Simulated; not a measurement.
# Pt wire along [100], 7 atoms a period: bands by functional and under strain, part 2 of 4

What gap, if any, does the Pt wire along [100], 7 atoms a period have, and how does it change with the functional and under strain?

DFT PBE, plane waves, PAW; relaxation of a wire's period (the session's first sound run).

So far. Step 2 (Relaxation of atoms and period): The cell's length comes to 2.634 Å with no moment. That is -34 % against the start, more than a small adjustment. 9 contacts a cell pass between under 1.1 and over 1.27 times the sum of covalent radii, so the wire has rearranged from the shape that names it.

### Step 3. The wire at its relaxed period

This step: DFT PBE, plane waves, PAW; channels and complex bands of a perfect wire.

At the relaxed period the Bloch states of the perfect wire are found at each energy: those that move forward count the open channels, and those that decay describe how a disturbance dies away inside the wire itself. An energy step of 0.035 eV is under the 0.039 eV that the program asks for its thermal average at 300 K.

Contents of input.yaml:

```yaml
crystal:
  lattice:
    - [10.77, 0.0, 0.0]
    - [0.0, 10.77, 0.0]
    - [0.0, 0.0, 2.6336403023]
  atoms:
    - { symbol: Pt, position: [0.286930258, 0.687247949, 0.0] }
    - { symbol: Pt, position: [0.5, 0.517771559, 0.0] }
    - { symbol: Pt, position: [0.713069742, 0.687247949, 0.0] }
    - { symbol: Pt, position: [0.287450589, 0.464707087, 0.5] }
    - { symbol: Pt, position: [0.5, 0.302709724, 0.5] }
    - { symbol: Pt, position: [0.5, 0.744225174, 0.5] }
    - { symbol: Pt, position: [0.712549411, 0.464707087, 0.5] }
kpoints:
  mp_grid: { grid: [1, 1, 31] }
  band_path: { path: ["Γ", Z], npoints: 50 }
scf:
  occupations: { method: fermi_dirac, width: 0.05 }
hamiltonian:
  xc: pbe
output:
  transmission:
    e_range: [-2, 2]
    de: 0.035
    kmesh: [1, 1]
    reduced_basis: true
    leads: [[0, 0]]
  dos: { e_range: [-5, 4] }
  write_potential: true
  write_density: true
  volumetric_format: npy
  elf: true
```

Started as:

```bash
$ dft run input.yaml --threads 8 --pin off --max-ram 16384MiB --backend cpu --events-out ev --progress --plain --runs-dir out
```

Numbers of over 12 decimals in the logs are rounded to 6 here.

What it wrote:

```text
[...]
Crystal: 7 atoms, lattice volume = 305.484 Å³
Basis set: ecut = 420 eV, 6005 PW (Γ)
Bands: 76, of which v1, the nominal top of the filled ones, is band 63 counted from 1 (62 counted from 0)
Symmetry: 4 space group operations
[...]
k-points: 16 of 31
[...]
SCF iter   1: F=—  HF=-87653.778327 eV  |F-HF|=—  |Δ(HF+E_count)|=         —  Δρ=1.12e-2  dr2=1.03e0  ethr=1.77e-3  ⟨swp⟩=7.2  Hψ=4859  notcnv=0  defer=24
[...]
SCF iter  10: F=-87653.713088 eV  HF=-87653.713088 eV  |F-HF|=2.11e-8  |Δ(HF+E_count)|=   1.71e-8  Δρ=2.26e-6  dr2=3.08e-8  ethr=7.94e-11  ⟨swp⟩=11.6  Hψ=3884  notcnv=0
SCF 1 converged in 10 iterations: F = -87653.713088 eV  dr2 = 3.08e-8
[...]
NSCF: frozen V_eff on 51 k-points
transmission: 4 of 24 steps passed
transmission: 8 of 24 steps passed
[...]
transmission: 24 of 24 steps passed
WARN: The output density's exchange-correlation potential varies sharply where the density is thin. Do not read a vacuum level from v_tot or v_xc, or from such a field of the output density. On a cell that repeats whose density bears no net charge and no dipole along the vacuum's axis use v_es (v_loc + v_h of the components); under efield.dipole_correction with no amplitude use v_es + v_field, which holds any externa [...]
SCF converged after 10 iterations
Free energy (F): -87653.713088 eV
[...]
Internal energy: -87653.617701 eV  (E = F + TS)
E sigma→0 (E₀):  -87653.665395 eV
Entropy (-TS):   -0.095387 eV (-13.627 meV/atom)
Fermi energy:    4.427443 eV
[...]
--- Band table (eV; the first three rows and the last of 16) ---
  k-point 0: bands = [... 59 lower, 4.0858, 4.1278, 4.1809, 4.2559, 4.6256, 4.6832, 4.7437, 4.7714, ... 9 higher]
  k-point 1: bands = [... 59 lower, 4.0597, 4.1339, 4.2664, 4.2667, 4.5843, 4.5945, 4.7099, 4.7177, ... 9 higher]
  k-point 2: bands = [... 59 lower, 3.9821, 4.0336, 4.2384, 4.4197, 4.5071, 4.5557, 4.5676, 4.5878, ... 9 higher]
  k-point 15: bands = [... 59 lower, 4.5754, 4.6169, 4.6226, 5.0463, 7.0307, 7.3278, 7.3977, 7.9302, ... 9 higher]
--- Transmission ---
  basis      : 1005 plane waves across, 4 finite elements along
  points     : 1, standing for a mesh of 1 x 1
  filling    : by the input's occupations and mesh, since the crystals that have channels conduct as metals do. If one of these is a semiconductor, that mesh has misplaced its level
  energies   : 115 from -2.000000 to 1.990000 eV about the Fermi level, 0.035000 eV apart; the leads are filled to 0.000000 eV, and channels, transmission and decay are at -0.005000 eV
  crystal 0  : Pt7, at the sites [0, 0], period 2.6336 Å: whole cells are its period
    offset         : up to 0.0000 Å between an atom of the period and one for which it stands
    filled         : 9.6 meV under the level at which it is neutral
    channels       : 1.100000e1 a spin
    conductance    : 6.9269e14 S/m² at 300 K; may be off by some 0.0 % by where its bands' edges are placed, 0.7 % from the distance to neutral
```

Elapsed: 7.2 min, on 8 threads of Arm Neoverse V1, shared host; peak memory 4.5 GiB.

The column dr2 measures how far the density is from self-consistency, as an energy; F and HF (Harris–Foulkes) agree once it is small.

Numbers from this step:

```
energy at zero smearing                                  : -87653.6654 eV
channels at the energy nearest the Fermi level, one spin : 11
conductance of the lead as this run defines it           : 10.37 G₀
band gap                                                 : 0 eV
```

The open channels of the lead, one spin by energy, zero at the Fermi level:

energy (eV), open channels of the lead, one spin and a bar from the least value:
```
   -2.000        6.0 
   -1.790       12.0 ######################
   -1.615       13.0 ##########################
   -1.405       14.0 ##############################
   -1.195       13.0 ##########################
   -0.985        8.0 ########
   -0.810        8.0 ########
   -0.600        6.0 
   -0.390       11.0 ###################
   -0.215       12.0 ######################
   -0.005       11.0 ###################
    0.205        8.0 ########
    0.415        8.0 ########
    0.590        7.0 ####
    0.800        6.0 
    1.010        6.0 
    1.185        6.0 
    1.395        6.0 
    1.605        6.0 
    1.815        6.0
```

The slowest values at each energy, most degenerate partners merged, listed up to 1.5 1/Å. Im kz of the slowest decaying states against energy, zero at the Fermi level:

| energy (eV) | decay 1 (Å⁻¹) | decay 2 (Å⁻¹) | decay 3 (Å⁻¹) | decay 4 (Å⁻¹) |
| --- | --- | --- | --- | --- |
| -2.000 | 0.0355 | 0.0388 | 0.0679 | 0.0889 |
| -1.790 | 0.0420 | 0.132 | 0.226 | 0.247 |
| -1.615 | 0.0863 | 0.151 | 0.193 | 0.206 |
| -1.405 | 0.107 | 0.129 | 0.217 | 0.219 |
| -1.195 | 0.0943 | 0.147 | 0.200 | 0.252 |
| -0.985 | 0.0373 | 0.0431 | 0.0990 | 0.123 |
| -0.810 | 0.0576 | 0.0936 | 0.106 | 0.134 |
| -0.600 | 0.0392 | 0.0752 | 0.0802 | 0.127 |
| -0.390 | 0.0385 | 0.116 | 0.139 | 0.169 |
| -0.215 | 0.0501 | 0.145 | 0.155 | 0.172 |
| -0.005 | 0.0931 | 0.113 | 0.161 | 0.191 |
| 0.205 | 0.0362 | 0.0554 | 0.0614 | 0.0927 |
| 0.415 | 0.0672 | 0.0773 | 0.191 | 0.202 |
| 0.590 | 0.0576 | 0.126 | 0.134 | 0.245 |
| 0.800 | 0.105 | 0.159 | 0.165 | 0.170 |
| 1.010 | 0.119 | 0.177 | 0.191 | 0.246 |
| 1.185 | 0.119 | 0.184 | 0.201 | 0.300 |
| 1.395 | 0.110 | 0.186 | 0.207 | 0.320 |
| 1.605 | 0.0862 | 0.182 | 0.206 | 0.278 |
| 1.815 | 0.0254 | 0.171 | 0.199 | 0.217 |

The electronic bands at the labelled points (eV, zero at the Fermi level):

| point | band 60 | band 61 | band 62 | band 63 | band 64 | band 65 | band 66 | band 67 |
| --- | --- | --- | --- | --- | --- | --- | --- | --- |
| Γ | -0.34 | -0.30 | -0.25 | -0.17 | 0.20 | 0.26 | 0.32 | 0.34 |
| halfway | -0.66 | -0.45 | -0.40 | -0.30 | -0.28 | -0.23 | 0.18 | 1.34 |
| Z | 0.16 | 0.19 | 0.20 | 0.63 | 2.74 | 3.10 | 3.27 | 3.29 |

ELF in the cb plane at fractional x = 0.500, with atoms of Pt within 0.2 Å of it. It is the smooth field of the valence electrons, not physical close to the nuclei.

Ten even steps from '0' (0.00) to '9' (0.68), each cell a mean:
```
00000000000000
11111111111111
22222222222222
33333444443333
44456788876544
44468999998644
43468999998643
33345677765433
33344444444433
55543333333455
99976444446799
99997444447999
88875333335788
44444333334444
44444555554444
33357899987533
44468999998644
54457899987544
54434556554344
43322223222233
22111111111112
00000000000000
00000000000000
00000000000000
```
Columns run along c (2.6 Å), rows up along b (10.8 Å). Atoms in or near the plane, at fractional coordinates: Pt at (0.00, 0.52), Pt at (0.50, 0.30), Pt at (0.50, 0.74).

Valence density in the cb plane at fractional x = 0.500, with atoms of Pt within 0.2 Å of it. It is the smooth field of the valence electrons, not physical close to the nuclei.

Values in e/Å³, 24 rows by 14 columns, each cell a mean:
```
 0  0  0  0  0  0  0  0  0  0  0  0  0  0
 0  0  0  0  0  0  0  0  0  0  0  0  0  0
 0  0  0  0  0  0  0  0  0  0  0  0  0  0
 0  0  0  0  0  0  1  1  1  0  0  0  0  0
 0  0  1  1  2  3  4  5  4  3  2  1  1  0
 0  1  1  2  5  8 10 11 10  8  5  2  1  1
 0  1  1  2  5  7 10 10 10  7  5  2  1  1
 0  0  0  1  1  2  3  4  3  2  1  1  0  0
 0  0  0  0  0  0  1  1  1  0  0  0  0  0
 2  2  2  1  1  0  0  0  0  0  1  1  2  2
 9  8  6  4  2  1  0  0  0  1  2  4  6  8
12 11  9  5  3  1  1  0  1  1  3  5  9 11
 6  6  4  3  1  1  0  0  0  1  1  3  4  6
 1  1  1  1  1  0  0  0  0  0  1  1  1  1
 0  0  0  1  1  1  2  2  2  1  1  1  0  0
 0  0  1  1  3  5  7  8  7  5  3  1  1  0
 0  1  1  3  5  8 11 12 11  8  5  3  1  1
 0  0  1  1  3  5  7  8  7  5  3  1  1  0
 0  0  0  0  1  1  2  2  2  1  1  0  0  0
 0  0  0  0  0  0  0  0  0  0  0  0  0  0
 0  0  0  0  0  0  0  0  0  0  0  0  0  0
 0  0  0  0  0  0  0  0  0  0  0  0  0  0
 0  0  0  0  0  0  0  0  0  0  0  0  0  0
 0  0  0  0  0  0  0  0  0  0  0  0  0  0
```
Columns run along c (2.6 Å), rows up along b (10.8 Å). Atoms in or near the plane, at fractional coordinates: Pt at (0.00, 0.52), Pt at (0.50, 0.30), Pt at (0.50, 0.74).

Electrostatic potential energy in the cb plane at fractional x = 0.500, with atoms of Pt within 0.2 Å of it. With pseudopotentials it is smooth inside the atoms' cores, unlike the true potential.

Ten even steps from '_' (-78 eV) to '@' (10 eV), each cell a mean:
```
@@@@@@@@@@@@@@@@@@@@@@@@@@@@
@@@@@@@@@@@@@@@@@@@@@@@@@@@@
@@@@@@@@@@@@@@@@@@@@@@@@@@@@
@@@@@@@@@@%%%%%%%%%%@@@@@@@@
@@@@%%##**==------==**##%%@@
@@%%##++::..______..::++##%%
@@%%##++--..______..--++##%%
@@@@%%%%**++======++**%%%%@@
@@@@@@@@@@@@%%%%%%@@@@@@@@@@
++++**##%%@@@@@@@@@@%%##**++
__..::--**%%%%@@%%%%**--::..
______::==##%%%%%%##==::____
..::--++##%%@@@@@@%%##++--::
######%%%%@@@@@@@@@@%%%%####
@@@@@@%%%%##******##%%%%@@@@
@@@@%%**==::......::==**%%@@
@@%%##==::__________::==##%%
@@@@%%**==::......::==**%%@@
@@@@@@%%%%##******##%%%%@@@@
@@@@@@@@@@@@@@@@@@@@@@@@@@@@
@@@@@@@@@@@@@@@@@@@@@@@@@@@@
@@@@@@@@@@@@@@@@@@@@@@@@@@@@
@@@@@@@@@@@@@@@@@@@@@@@@@@@@
@@@@@@@@@@@@@@@@@@@@@@@@@@@@
```
Columns run along c (2.6 Å; values clipped at the 3rd and 97th percentile), rows up along b (10.8 Å). Atoms in or near the plane, at fractional coordinates: Pt at (0.00, 0.52), Pt at (0.50, 0.30), Pt at (0.50, 0.74).

By hand: the program gives 6.9269 × 10^14 S/m² over the cell's cross-section of 115.99 Å² = 1.160 × 10^-18 m², so one cell conducts 8.035 × 10^-4 S. Divided by G0 = 2e²/h = 7.748 × 10^-5 S this is 10.4 G0, a resistance of 1.24 kΩ.

At the computed energy nearest the Fermi level there are 11 channels a spin, and the thermal average gives 10.4 G₀.

### Step 4. Levels at the same atoms, level LDA, cutoff 420 eV

This step: DFT LDA, plane waves, PAW; bands of a perfect wire at the PBE geometry.

The atoms stay at the PBE geometry and the functional changes. At fixed atoms LDA and the gradient-corrected functionals usually give like bands; this run checks that. Against the first PBE run of this kind, the mesh along the wire has 23 points against 31.

input.yaml, the sections that differ from step 3:

```yaml
kpoints:
  mp_grid: { grid: [1, 1, 23] }
  band_path: { path: ["Γ", Z], npoints: 50 }
hamiltonian:
  xc: lda
# crystal, scf: as in step 3
# output: removed
```

What it wrote:

```text
[...]
Crystal: 7 atoms, lattice volume = 305.484 Å³
Basis set: ecut = 420 eV, 6005 PW (Γ)
Bands: 76, of which v1, the nominal top of the filled ones, is band 63 counted from 1 (62 counted from 0)
Symmetry: 4 space group operations
[...]
k-points: 12 of 23
[...]
SCF iter   1: F=—  HF=-85705.339794 eV  |F-HF|=—  |Δ(HF+E_count)|=         —  Δρ=1.25e-2  dr2=1.09e0  ethr=1.77e-3  ⟨swp⟩=7.5  Hψ=3695  notcnv=0  defer=22
[...]
SCF iter  10: F=-85705.246406 eV  HF=-85705.246406 eV  |F-HF|=2.11e-8  |Δ(HF+E_count)|=   4.06e-8  Δρ=2.87e-6  dr2=4.23e-8  ethr=7.94e-11  ⟨swp⟩=11.8  Hψ=2960  notcnv=0
SCF 1 converged in 10 iterations: F = -85705.246406 eV  dr2 = 4.23e-8
[...]
SCF converged after 10 iterations
Free energy (F): -85705.246406 eV
[...]
Internal energy: -85705.149702 eV  (E = F + TS)
E sigma→0 (E₀):  -85705.198054 eV
Entropy (-TS):   -0.096705 eV (-13.815 meV/atom)
Fermi energy:    4.057868 eV
[...]
--- Band table (eV; the first three rows and the last of 12) ---
  k-point 0: bands = [... 59 lower, 3.7239, 3.7485, 3.8377, 3.8723, 4.2727, 4.3235, 4.3625, 4.4137, ... 9 higher]
  k-point 1: bands = [... 59 lower, 3.6745, 3.7562, 3.8849, 3.9578, 4.1944, 4.2170, 4.3069, 4.3096, ... 9 higher]
  k-point 2: bands = [... 59 lower, 3.5355, 3.6185, 3.7982, 4.0379, 4.0693, 4.0922, 4.1028, 4.3364, ... 9 higher]
  k-point 11: bands = [... 59 lower, 4.1975, 4.2469, 4.2549, 4.6609, 6.5471, 6.8470, 6.8839, 7.5905, ... 9 higher]
```

It took 14 s on 8 threads; peak memory 1.5 GiB; 1.8 min of CPU time.

This step gave:

| Quantity | Value |
| --- | --- |
| energy at zero smearing | -85705.1981 eV |

Electronic bands along the path, in eV, zero at the Fermi level:

| point | band 60 | band 61 | band 62 | band 63 | band 64 | band 65 | band 66 | band 67 |
| --- | --- | --- | --- | --- | --- | --- | --- | --- |
| Γ | -0.33 | -0.31 | -0.22 | -0.19 | 0.21 | 0.27 | 0.30 | 0.36 |
| halfway | -0.64 | -0.44 | -0.39 | -0.28 | -0.27 | -0.23 | 0.18 | 1.30 |
| Z | 0.17 | 0.19 | 0.20 | 0.62 | 2.72 | 3.08 | 3.24 | 3.27 |

Bands cross the Fermi level, as under PBE at the relaxed period.

### Step 5. Another level of theory, level PBEsol, cutoff 420 eV

This step: DFT PBEsol, plane waves, PAW; bands of a perfect wire at the PBE geometry.

The atoms stay at the PBE geometry and the functional changes. At fixed atoms LDA and the gradient-corrected functionals usually give like bands; this run checks that. Against the first PBE run of this kind, the mesh along the wire has 23 points against 31.

input.yaml, as its differences from that of step 4:

```diff
@@ -19,2 +19,2 @@
 hamiltonian:
-  xc: lda
+  xc: pbesol
```

What it wrote:

```text
[...]
Crystal: 7 atoms, lattice volume = 305.484 Å³
Basis set: ecut = 420 eV, 6005 PW (Γ)
Bands: 76, of which v1, the nominal top of the filled ones, is band 63 counted from 1 (62 counted from 0)
Symmetry: 4 space group operations
[...]
k-points: 12 of 23
[...]
--- Band table (eV; the first three rows and the last of 12) ---
  k-point 0: bands = [... 59 lower, 3.9610, 4.0005, 4.0662, 4.1174, 4.5067, 4.5601, 4.6250, 4.6497, ... 9 higher]
  k-point 1: bands = [... 59 lower, 3.9125, 3.9856, 4.1284, 4.2066, 4.4385, 4.4507, 4.5429, 4.5468, ... 9 higher]
  k-point 2: bands = [... 59 lower, 3.7721, 3.8477, 4.0373, 4.2757, 4.3025, 4.3279, 4.3433, 4.5901, ... 9 higher]
  k-point 11: bands = [... 59 lower, 4.4366, 4.4874, 4.4948, 4.9077, 6.7755, 7.0757, 7.1088, 7.8098, ... 9 higher]
[key lines of the parts left out:]
SCF converged after 10 iterations
Free energy (F): -86677.861533 eV
Fermi energy:    4.297155 eV
```

Wall time 14 s (8 threads); peak memory 1.5 GiB.

Electronic bands along the path, in eV, zero at the Fermi level:

| point | band 60 | band 61 | band 62 | band 63 | band 64 | band 65 | band 66 | band 67 |
| --- | --- | --- | --- | --- | --- | --- | --- | --- |
| Γ | -0.34 | -0.30 | -0.23 | -0.18 | 0.21 | 0.26 | 0.33 | 0.35 |
| halfway | -0.65 | -0.44 | -0.39 | -0.29 | -0.27 | -0.23 | 0.18 | 1.32 |
| Z | 0.17 | 0.19 | 0.20 | 0.63 | 2.70 | 3.08 | 3.23 | 3.25 |

Bands cross the Fermi level, as under PBE at the relaxed period.

### Step 6. Levels at the same atoms, level r2SCAN, cutoff 500 eV

This step: DFT r2SCAN, plane waves, PAW; bands of a perfect wire at the PBE geometry.

The atoms stay at the PBE geometry and the functional changes. r2SCAN also reads the kinetic-energy density; it often gives larger moments and wider gaps than PBE, at a higher cost. Against the first PBE run of this kind, the cutoff is 500 eV against 420 and the mesh along the wire has 23 points against 31.

input.yaml, as its differences from that of step 5:

```diff
@@ -19,2 +19,2 @@
 hamiltonian:
-  xc: pbesol
+  xc: r2scan
```

What it wrote:

```text
[...]
Crystal: 7 atoms, lattice volume = 305.484 Å³
Basis set: ecut = 500 eV, 7745 PW (Γ), exchange–correlation on 320×320×80 points (64 copies of the dense FFT grid, shifted against one another)
Bands: 76, of which v1, the nominal top of the filled ones, is band 63 counted from 1 (62 counted from 0)
Symmetry: 4 space group operations
[...]
k-points: 12 of 23
[...]
--- Band table (eV; the first three rows and the last of 12) ---
  k-point 0: bands = [... 59 lower, 3.9057, 3.9571, 4.0224, 4.1311, 4.4489, 4.5284, 4.6193, 4.6403, ... 9 higher]
  k-point 1: bands = [... 59 lower, 3.8684, 3.8815, 4.1355, 4.2189, 4.3910, 4.4332, 4.5140, 4.5221, ... 9 higher]
  k-point 2: bands = [... 59 lower, 3.7330, 3.7439, 4.0192, 4.2371, 4.2475, 4.2967, 4.3413, 4.6230, ... 9 higher]
  k-point 11: bands = [... 59 lower, 4.4239, 4.4787, 4.4833, 4.9451, 6.9706, 7.2978, 7.3281, 8.0674, ... 9 higher]
[key lines of the parts left out:]
SCF converged after 11 iterations
Free energy (F): -87749.294121 eV
Fermi energy:    4.280445 eV
```

Elapsed: 24 s, on 8 threads; peak memory 2.2 GiB.

Bands cross the Fermi level, as under PBE at the relaxed period.

[end of part 2 of 4]

[Logs are printed without paths, hosts, clocks, repeated set-up lines and the standing remarks that a program may print on its own settings, such as how far it seeks lower states.]

[Hosts, paths, dates, database ids (printed as entryN), source tags and the programs' standing remarks are cut or masked in the printed files.]
